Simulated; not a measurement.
# NaCl (001) on SrIrO3(001): work function and capacitance, part 2 of 5

How does NaCl (001) on SrIrO3(001) act as a gate dielectric or work-function layer?

Plane-wave DFT, PBE, built-in PAW.

So far, work function, upper face (eV): step 2 (the bare metal) 5.87.

### 3. Film on the metal, relaxed, 17 atoms, units 1

System of this step: 1 unit of NaCl (001) on SrIrO3(001). The cell holds 17 atoms: 3 Sr, 9 O, 3 Ir, 1 Na and 1 Cl. Its edges and angles: a = 3.988 Å, b = 3.988 Å, c = 30.351 Å, α = 90.0°, β = 90.0°, γ = 90.0°. Regions: metal, 15 atoms (3 Sr, 9 O and 3 Ir); film, 2 atoms (1 Na and 1 Cl). Vacuum lies along c.

The structure is relaxed first, because levels and dipoles at a surface follow the positions of the outer atoms.

File input.yaml:

```yaml
crystal:
  lattice:
    - [3.98808225, 0.0, 0.0]
    - [0.0, 3.98808225, 0.0]
    - [0.0, 0.0, 30.3509904841]
  atoms:
    - { symbol: Sr, position: [0.0, 0.0, 0.296530685] }
    - { symbol: O, position: [0.5, 0.5, 0.296530685] }
    - { symbol: Ir, position: [0.5, 0.5, 0.3611051212] }
    - { symbol: O, position: [0.0, 0.5, 0.3611051212] }
    - { symbol: O, position: [0.5, 0.0, 0.3611051212] }
    - { symbol: Sr, position: [0.0, 0.0, 0.4256795573] }
    - { symbol: O, position: [0.5, 0.5, 0.4256795573] }
    - { symbol: Ir, position: [0.5, 0.5, 0.4902539935] }
    - { symbol: O, position: [0.0, 0.5, 0.4902539935] }
    - { symbol: O, position: [0.5, 0.0, 0.4902539935] }
    - { symbol: Sr, position: [0.0, 0.0, 0.5548284296] }
    - { symbol: O, position: [0.5, 0.5, 0.5548284296] }
    - { symbol: Ir, position: [0.5, 0.5, 0.6194028657] }
    - { symbol: O, position: [0.0, 0.5, 0.6194028657] }
    - { symbol: O, position: [0.5, 0.0, 0.6194028657] }
    - { symbol: Na, position: [0.0, 0.0, 0.703469315] }
    - { symbol: Cl, position: [0.5, 0.5, 0.703469315] }
kpoints:
  mp_grid: { grid: [8, 8, 1] }
hamiltonian:
  xc: pbe
scf:
  occupations: { method: fermi_dirac, width: 0.1 }
  convergence: { dr2_threshold: 1.0e-09 }
efield:
  axis: 3
  dipole_correction: true
  ramp_position: 0.97
  ramp_width: 0.06
relax:
  f_tol: 0.01
  max_steps: 90
  constraints: [{ sites: [0, 1, 2, 3, 4] }]
output:
  write_potential: true
  write_density: true
  volumetric_format: npy
```

Run with:

```console
dft run input.yaml --threads 4 --pin off --max-ram 12288MiB --backend cpu --events-out ev --progress --plain --runs-dir out
```

Numbers of over 12 decimals in the logs are rounded to 6 here.

Log:

```text
[...]
Crystal: 17 atoms, lattice volume = 482.726 Å³
Basis set: ecut = 420 eV, 9429 PW (Γ), exchange–correlation on 54×54×432 points (8 copies of the dense FFT grid, shifted against one another)
Bands: 93, of which v1, the nominal top of the filled ones, is band 76 counted from 1 (75 counted from 0)
Symmetry: 8 space group operations
[...]
k-points: 15 of 64
[...]
SCF iter   1: F=—  HF=-54113.360691 eV  |F-HF|=—  |Δ(HF+E_count)|=         —  Δρ=1.14e-2  dr2=7.09e0  ethr=1.77e-3  p=-0.030 e·Å  D=-1.13e-2 V/Å  ΔV_dip=0.34 eV  dr2_dipole=2.35e0  V_vac-E_F(+/−)=2.31/1.96 eV  ⟨swp⟩=9.7  Hψ=7093  notcnv=0  defer=47
[...]
SCF iter  14: F=-54113.269701 eV  HF=-54113.269701 eV  |F-HF|=8.44e-10  |Δ(HF+E_count)|=   4.23e-9  Δρ=2.52e-7  dr2=4.81e-10  ethr=1.00e-12  p=-0.047 e·Å  D=-1.76e-2 V/Å  ΔV_dip=0.53 eV  dr2_dipole=4.23e-13  V_vac-E_F(+/−)=2.10/1.56 eV  ⟨swp⟩=8.2  Hψ=8360  notcnv=0
SCF 1 converged in 14 iterations: F = -54113.269701 eV  dr2 = 4.81e-10
[...]
relax step   1: F+E_penalty+E_count = -54113.26970103 eV  Δ(F+E_penalty+E_count) = +0.000e0 eV  max|allowed force component| = 9.321e-1 eV/Å  Δτ_max = 0.0000 Å  (14 SCF iters, accepted)
[...]
SCF iter  14: F=-54113.524706 eV  HF=-54113.524706 eV  |F-HF|=1.02e-10  |Δ(HF+E_count)|=   1.28e-9  Δρ=1.73e-7  dr2=2.34e-10  ethr=1.00e-12  p=-0.100 e·Å  D=-3.76e-2 V/Å  ΔV_dip=1.14 eV  dr2_dipole=2.73e-11  V_vac-E_F(+/−)=2.72/1.58 eV  ⟨swp⟩=8.3  Hψ=8365  notcnv=0
SCF 2 converged in 14 iterations: F = -54113.524706 eV  dr2 = 2.34e-10
relax step   2: F+E_penalty+E_count = -54113.52470621 eV  Δ(F+E_penalty+E_count) = -2.550e-1 eV  max|allowed force component| = 9.841e-1 eV/Å  Δτ_max = 0.1950 Å  (14 SCF iters, accepted)
[...]
SCF iter  14: F=-54113.757664 eV  HF=-54113.757664 eV  |F-HF|=5.24e-10  |Δ(HF+E_count)|=  1.67e-10  Δρ=2.44e-7  dr2=4.39e-10  ethr=1.00e-12  p=-0.130 e·Å  D=-4.87e-2 V/Å  ΔV_dip=1.48 eV  dr2_dipole=1.17e-11  V_vac-E_F(+/−)=3.07/1.59 eV  ⟨swp⟩=8.2  Hψ=8470  notcnv=0
SCF 3 converged in 14 iterations: F = -54113.757664 eV  dr2 = 4.39e-10
[...]
relax step   3: F+E_penalty+E_count = -54113.75766365 eV  Δ(F+E_penalty+E_count) = -2.330e-1 eV  max|allowed force component| = 8.178e-1 eV/Å  Δτ_max = 0.1952 Å  (14 SCF iters, accepted)
[...]
relax step   4: F+E_penalty+E_count = -54113.93771857 eV  Δ(F+E_penalty+E_count) = -1.801e-1 eV  max|allowed force component| = 5.772e-1 eV/Å  Δτ_max = 0.1912 Å  (14 SCF iters, accepted)
[...]
relax step   5: F+E_penalty+E_count = -54113.99337505 eV  Δ(F+E_penalty+E_count) = -5.566e-2 eV  max|allowed force component| = 4.594e-1 eV/Å  Δτ_max = 0.1973 Å  (14 SCF iters, accepted)
[...]
relax step   6: F+E_penalty+E_count = -54114.00268905 eV  Δ(F+E_penalty+E_count) = -9.314e-3 eV  max|allowed force component| = 2.802e-1 eV/Å  Δτ_max = 0.0287 Å  (13 SCF iters, accepted)
[...]
relax step   7: F+E_penalty+E_count = -54114.00689867 eV  Δ(F+E_penalty+E_count) = -4.210e-3 eV  max|allowed force component| = 7.808e-2 eV/Å  Δτ_max = 0.0248 Å  (12 SCF iters, accepted)
[...]
relax step   8: F+E_penalty+E_count = -54114.00754033 eV  Δ(F+E_penalty+E_count) = -6.417e-4 eV  max|allowed force component| = 2.217e-2 eV/Å  Δτ_max = 0.0111 Å  (11 SCF iters, accepted)
SCF iter   1: F=—  HF=-54114.005436 eV  |F-HF|=—  |Δ(HF+E_count)|=         —  Δρ=4.07e-4  dr2=3.07e-3  ethr=4.23e-5  p=-0.229 e·Å  D=-8.59e-2 V/Å  ΔV_dip=2.61 eV  dr2_dipole=6.12e-5  V_vac-E_F(+/−)=4.16/1.55 eV  ⟨swp⟩=1.3  Hψ=1743  notcnv=0  defer=80
[...]
SCF iter  11: F=-54114.007638 eV  HF=-54114.007638 eV  |F-HF|=1.67e-10  |Δ(HF+E_count)|=  2.55e-10  Δρ=1.18e-7  dr2=9.53e-11  ethr=1.00e-12  p=-0.228 e·Å  D=-8.55e-2 V/Å  ΔV_dip=2.59 eV  dr2_dipole=7.91e-14  V_vac-E_F(+/−)=4.15/1.55 eV  ⟨swp⟩=8.5  Hψ=8383  notcnv=0
SCF 9 converged in 11 iterations: F = -54114.007638 eV  dr2 = 9.53e-11
relax step   9: F+E_penalty+E_count = -54114.00763769 eV  Δ(F+E_penalty+E_count) = -9.736e-5 eV  max|allowed force component| = 6.390e-3 eV/Å  Δτ_max = 0.0045 Å  (11 SCF iters, accepted)
NSCF: frozen V_eff on 15 k-points
[...]
SCF converged after 11 iterations
Free energy (F): -54114.007638 eV
[...]
Internal energy: -54113.622935 eV  (E = F + TS)
E sigma→0 (E₀):  -54113.815286 eV
Entropy (-TS):   -0.384703 eV (-22.630 meV/atom)
Fermi energy:    3.984558 eV
Dipole field:    D = -0.085464 V/Å  (p = -0.227993 e·Å, saw-weighted, corrected)
Work function:   Φ+ = 4.1457 eV   Φ− = 1.5516 eV
[...]
--- Forces (eV/Å), atoms counted from 1 ---
  atom   1  Sr     0.00000000     0.00000000     1.59867175
  atom   2  O      0.00000000     0.00000000    -1.66719863
  atom   3  Ir     0.00000000     0.00000000     0.72549765
  atom   4  O      0.00000000     0.00000000    -0.32698587
  atom   5  O     -0.00000000     0.00000000    -0.32698587
  atom   6  Sr     0.00000000     0.00000000    -0.00334228
  atom   7  O     -0.00000000     0.00000000     0.00000650
  atom   8  Ir    -0.00000000     0.00000000     0.00639009
  atom   9  O     -0.00000000     0.00000000    -0.00169379
  atom  10  O      0.00000000     0.00000000    -0.00169379
  atom  11  Sr    -0.00000000     0.00000000     0.00217708
  atom  12  O     -0.00000000     0.00000000     0.00352091
  atom  13  Ir     0.00000000     0.00000000    -0.00146908
  atom  14  O     -0.00000000     0.00000000    -0.00243006
  atom  15  O     -0.00000000     0.00000000    -0.00243006
  atom  16  Na    -0.00000000     0.00000000     0.00055434
  atom  17  Cl    -0.00000000     0.00000000    -0.00255435
  max |Σ_I F_I| component: 3.45e-5 eV/Å
--- Band table (eV; the first three rows and the last of 15) ---
  k-point 0: bands = [... 72 lower, 2.3705, 3.0335, 3.0335, 3.7131, 3.7346, 3.7346, 3.7610, 4.0329, ... 13 higher]
  k-point 1: bands = [... 72 lower, 2.3824, 2.9289, 3.0205, 3.6704, 3.7175, 4.0910, 4.2630, 4.3137, ... 13 higher]
  k-point 2: bands = [... 72 lower, 2.9470, 3.0705, 3.1094, 3.6746, 3.6819, 4.2453, 4.6143, 4.7856, ... 13 higher]
  k-point 14: bands = [... 72 lower, 4.3157, 4.3790, 4.3790, 4.4530, 4.5837, 5.3240, 7.0676, 7.2018, ... 13 higher]
--- Relaxed structure (9 steps of the walk, 9 accepted, 0 SCFs on fresh bases) ---
  F+E_penalty+E_count = -54114.00763769 eV   max|allowed force component| = 6.390e-3 eV/Å
  atoms:
    - { symbol: Sr, position: [0.0, 0.0, 0.296530685] }
    - { symbol: O, position: [0.5, 0.5, 0.296530685] }
    - { symbol: Ir, position: [0.5, 0.5, 0.361105] }
    - { symbol: O, position: [0.0, 0.5, 0.361105] }
    - { symbol: O, position: [0.5, 0.0, 0.361105] }
    - { symbol: Sr, position: [0, 0.0, 0.429529] }
    - { symbol: O, position: [0.5, 0.5, 0.428603] }
    - { symbol: Ir, position: [0.5, 0.5, 0.494932] }
    - { symbol: O, position: [0, 0.5, 0.491251] }
    - { symbol: O, position: [0.5, 0.0, 0.491251] }
    - { symbol: Sr, position: [0, 0.0, 0.562423] }
    - { symbol: O, position: [0.5, 0.5, 0.560501] }
    - { symbol: Ir, position: [0.5, 0.5, 0.629424] }
    - { symbol: O, position: [0, 0.5, 0.620246] }
    - { symbol: O, position: [0.5, 0.0, 0.620246] }
    - { symbol: Na, position: [0, 0.0, 0.677784] }
    - { symbol: Cl, position: [0.5, 0.5, 0.706849] }
```

It took 3.6 min on 4 threads of Arm Neoverse V1, shared host; peak memory 1.5 GiB.

The steps of the relaxation:

```tsv
step	energy less that of the first step (eV)	largest force component (eV/Å)
1	0.0000	0.9321
2	-0.2550	0.9841
3	-0.4880	0.8178
4	-0.6680	0.5772
5	-0.7237	0.4594
6	-0.7330	0.2802
7	-0.7372	0.0781
8	-0.7378	0.0222
9	-0.7379	0.0064
```

Forces are held to the 8 operations that the run works with; a distortion that breaks them can't arise in this run.

The atoms that moved most (Å):

```tsv
atom	dx	dy	dz	length
Na16	0.000	0.000	-0.780	0.780
Ir13	0.000	0.000	0.304	0.304
Sr11	0.000	0.000	0.231	0.231
O12	0.000	0.000	0.172	0.172
Ir8	0.000	0.000	0.142	0.142
Sr6	0.000	0.000	0.117	0.117
Cl17	0.000	0.000	0.103	0.103
O7	0.000	0.000	0.089	0.089
```

Numbers from this step:

```
energy at zero smearing        : -54113.8153 eV
work function, upper face      : 4.146 eV
work function, lower face      : 1.552 eV
dipole along the normal        : -0.2280 e·Å
step between the vacuum levels : 2.594 eV
```

Running mean over 3.92 and then 2.82 Å of the planar mean; the ramp of the sawtooth is left out. Electron's electrostatic potential energy less the Fermi level against z:

```tsv
z (Å)	electron's electrostatic potential energy less the Fermi level (eV)
4	1.52
5	1.41
6	0.599
7	-1.21
8	-3.72
9	-6.17
10	-7.64
11	-8.19
12	-8.00
13	-8.03
14	-7.92
15	-7.96
16	-7.81
17	-7.85
18	-7.57
19	-6.98
20	-5.43
21	-3.15
22	-0.495
23	1.79
24	3.28
25	4.03
26	4.14
27	4.13
```

The relaxation took 9 steps and lowered the energy by 0.74 eV; the largest force on the free atoms ends at 0.0064 eV/Å.

The work function is now 4.15 eV, -1.72 eV from the bare metal.

### 4. Single point, 17 atoms, units 1, field 0.1 V/Å

A sawtooth potential applies the field, turning back in the middle of the vacuum. With the dipole correction the typed value is the field outside the slab. The induced dipole is small, so the SCF threshold is tight.

File input.yaml:

```yaml
crystal:
  lattice:
    - [3.98808225, 0.0, 0.0]
    - [0.0, 3.98808225, 0.0]
    - [0.0, 0.0, 30.3509904841]
  atoms:
    - { symbol: Sr, position: [0.0, 0.0, 0.296530685] }
    - { symbol: O, position: [0.5, 0.5, 0.296530685] }
    - { symbol: Ir, position: [0.5, 0.5, 0.3611051212] }
    - { symbol: O, position: [0.0, 0.5, 0.3611051212] }
    - { symbol: O, position: [0.5, 0.0, 0.3611051212] }
    - { symbol: Sr, position: [0.0, 0.0, 0.429528531] }
    - { symbol: O, position: [0.5, 0.5, 0.4286026745] }
    - { symbol: Ir, position: [0.5, 0.5, 0.4949318999] }
    - { symbol: O, position: [0.0, 0.5, 0.491251479] }
    - { symbol: O, position: [0.5, 0.0, 0.491251479] }
    - { symbol: Sr, position: [0.0, 0.0, 0.5624234709] }
    - { symbol: O, position: [0.5, 0.5, 0.5605013746] }
    - { symbol: Ir, position: [0.5, 0.5, 0.6294237579] }
    - { symbol: O, position: [0.0, 0.5, 0.620246306] }
    - { symbol: O, position: [0.5, 0.0, 0.620246306] }
    - { symbol: Na, position: [0.0, 0.0, 0.6777839449] }
    - { symbol: Cl, position: [0.5, 0.5, 0.7068489752] }
kpoints:
  mp_grid: { grid: [8, 8, 1] }
hamiltonian:
  xc: pbe
scf:
  occupations: { method: fermi_dirac, width: 0.1 }
  convergence: { dr2_threshold: 1.0e-10 }
efield:
  axis: 3
  dipole_correction: true
  ramp_position: 0.97
  ramp_width: 0.06
  amplitude: 0.1
output:
  write_potential: true
  write_density: true
  volumetric_format: npy
```

Log:

```text
[...]
Crystal: 17 atoms, lattice volume = 482.726 Å³
Basis set: ecut = 420 eV, 9429 PW (Γ)
Bands: 93, of which v1, the nominal top of the filled ones, is band 76 counted from 1 (75 counted from 0)
Symmetry: 8 space group operations
[...]
k-points: 15 of 64
[...]
SCF iter   1: F=—  HF=-54128.033178 eV  |F-HF|=—  |Δ(HF+E_count)|=         —  Δρ=1.05e-1  dr2=5.77e1  ethr=3.10e-3  p=0.133 e·Å  D=5.00e-2 V/Å  ΔV_dip=-1.52 eV  dr2_dipole=4.99e-1  V_vac-E_F(+/−)=7.94/6.67 eV  ⟨swp⟩=9.9  Hψ=7094  notcnv=0  defer=45
[...]
SCF iter  26: F=-54113.991161 eV  HF=-54113.991161 eV  |F-HF|=6.55e-11  |Δ(HF+E_count)|=  2.26e-10  Δρ=8.86e-8  dr2=6.95e-11  ethr=1.00e-12  p=-0.076 e·Å  D=-2.84e-2 V/Å  ΔV_dip=0.86 eV  dr2_dipole=7.38e-12  V_vac-E_F(+/−)=4.85/1.20 eV  ⟨swp⟩=20.9  Hψ=7018  notcnv=0
WARN: efield: at this solve's end the planar-averaged density reaches 2.86e-5 e/Å³ inside the ramp window [0.9371, 0.0629] (bound 1e-5 e/Å³); by the running means of the window's planes the mean density over a ramp is at most 2.55e-5 e/Å³, which is held to the bound (the quickstart, § The vacuum guard, A window that rings); the window's nearer edge stands 6.99 Å from this solve's nearest atom along the axis. Its free energy, forces, stress, dipole, levels and responses can be off, and this figure does not tell by how much. A short vacuum, a low `basis.ecutwfc` or `basis.ecutrho_ratio` and negative occupations (`scf.occupations.method`) can put density there. [rest of the remark cut]
SCF 1 converged in 26 iterations: F = -54113.991161 eV  dr2 = 6.95e-11
[...]
SCF converged after 26 iterations
Free energy (F): -54113.991161 eV
[...]
Internal energy: -54113.602920 eV  (E = F + TS)
E sigma→0 (E₀):  -54113.797041 eV
Entropy (-TS):   -0.388241 eV (-22.838 meV/atom)
Fermi energy:    3.885917 eV
Dipole field:    D = -0.028444 V/Å  (p = -0.075881 e·Å, saw-weighted, corrected)
Work function:   not extracted (applied field tilts the vacuum); planar V_es + V_field profile in the machine report
[...]
Vacuum region:   at the solve's end the planar-averaged density reaches 2.86e-5 e/Å³ inside the ramp window [0.9371, 0.0629] (bound 1e-5 e/Å³); by the running means of the window's planes the mean density over a ramp is at most 2.55e-5 e/Å³, which is held to the bound (the quickstart, § The vacuum guard, A window that rings)
[...]
--- Band table (eV; the first three rows and the last of 15) ---
  k-point 0: bands = [... 72 lower, 2.2816, 2.9423, 2.9423, 3.6131, 3.6381, 3.6381, 3.6614, 3.8842, ... 13 higher]
  k-point 1: bands = [... 72 lower, 2.2920, 2.8364, 2.9293, 3.5735, 3.6210, 3.9711, 4.1623, 4.1790, ... 13 higher]
  k-point 2: bands = [... 72 lower, 2.8534, 2.9751, 3.0138, 3.5775, 3.5855, 4.1455, 4.5011, 4.6394, ... 13 higher]
  k-point 14: bands = [... 72 lower, 4.2172, 4.2813, 4.2813, 4.3548, 4.4860, 5.2364, 6.9763, 7.1146, ... 13 higher]
```

The job ended after 64 s (4 threads; peak memory 1.6 GiB; 4.2 min of CPU time).

Reading the cycles: dr2 is the Hartree energy of the density residual (eV), the measure of convergence; HF is the Harris–Foulkes estimate of the energy, which meets the free energy F at convergence.

This step gave:

```
energy at zero smearing : -54113.7970 eV
dipole along the normal : -0.07588 e·Å
```

The dipole is -0.0759 e·Å.

### 5. Single point, 17 atoms, units 1, field -0.1 V/Å

input.yaml: that of step 4 with these lines changed.

```diff
@@ -35,3 +35,3 @@
   ramp_width: 0.06
-  amplitude: 0.1
+  amplitude: -0.1
 output:
```

Log:

```text
[...]
Crystal: 17 atoms, lattice volume = 482.726 Å³
Basis set: ecut = 420 eV, 9429 PW (Γ)
Bands: 93, of which v1, the nominal top of the filled ones, is band 76 counted from 1 (75 counted from 0)
Symmetry: 8 space group operations
[...]
k-points: 15 of 64
[...]
SCF iter   1: F=—  HF=-54128.071163 eV  |F-HF|=—  |Δ(HF+E_count)|=         —  Δρ=1.05e-1  dr2=5.76e1  ethr=3.10e-3  p=-0.133 e·Å  D=-5.00e-2 V/Å  ΔV_dip=1.52 eV  dr2_dipole=3.84e-1  V_vac-E_F(+/−)=6.60/7.88 eV  ⟨swp⟩=10.1  Hψ=7129  notcnv=0  defer=52
[...]
SCF iter  25: F=-54114.036116 eV  HF=-54114.036116 eV  |F-HF|=7.28e-12  |Δ(HF+E_count)|=  1.89e-10  Δρ=1.13e-7  dr2=9.04e-11  ethr=1.00e-12  p=-0.368 e·Å  D=-1.38e-1 V/Å  ΔV_dip=4.19 eV  dr2_dipole=4.07e-14  V_vac-E_F(+/−)=3.38/1.98 eV  ⟨swp⟩=21.1  Hψ=6760  notcnv=0
SCF 1 converged in 25 iterations: F = -54114.036116 eV  dr2 = 9.04e-11
[...]
SCF converged after 25 iterations
Free energy (F): -54114.036116 eV
[...]
Internal energy: -54113.654429 eV  (E = F + TS)
E sigma→0 (E₀):  -54113.845272 eV
Entropy (-TS):   -0.381687 eV (-22.452 meV/atom)
Fermi energy:    4.054929 eV
Dipole field:    D = -0.138037 V/Å  (p = -0.368242 e·Å, saw-weighted, corrected)
Work function:   not extracted (applied field tilts the vacuum); planar V_es + V_field profile in the machine report
[...]
--- Band table (eV; the first three rows and the last of 15) ---
  k-point 0: bands = [... 72 lower, 2.4325, 3.0983, 3.0983, 3.7832, 3.8033, 3.8033, 3.8312, 4.1532, ... 13 higher]
  k-point 1: bands = [... 72 lower, 2.4459, 2.9950, 3.0852, 3.7397, 3.7862, 4.1775, 4.3329, 4.4256, ... 13 higher]
  k-point 2: bands = [... 72 lower, 3.0131, 3.1383, 3.1782, 3.7441, 3.7506, 4.3171, 4.6929, 4.9094, ... 13 higher]
  k-point 14: bands = [... 72 lower, 4.3861, 4.4490, 4.4490, 4.5231, 4.6532, 5.3834, 7.1330, 7.2822, ... 13 higher]
```

It took 62 s on 4 threads; peak memory 1.6 GiB.

This step gave:

| Quantity | Value |
| --- | --- |
| energy at zero smearing | -54113.8453 eV |
| dipole along the normal | -0.3682 e·Å |

The dipole is -0.368 e·Å.

[end of part 2 of 5]

[Logs are printed without paths, hosts, clocks, repeated set-up lines and the standing remarks that a program may print on its own settings, such as how far it seeks lower states.]

[Hosts, paths, dates, database ids (printed as entryN), source tags and the programs' standing remarks are cut or masked in the printed files.]

[Maps of the electrostatic potential energy from the program leave out the sawtooth potential of an applied field or a dipole correction, so their vacuum need not be flat; planar profiles and work functions include it.]
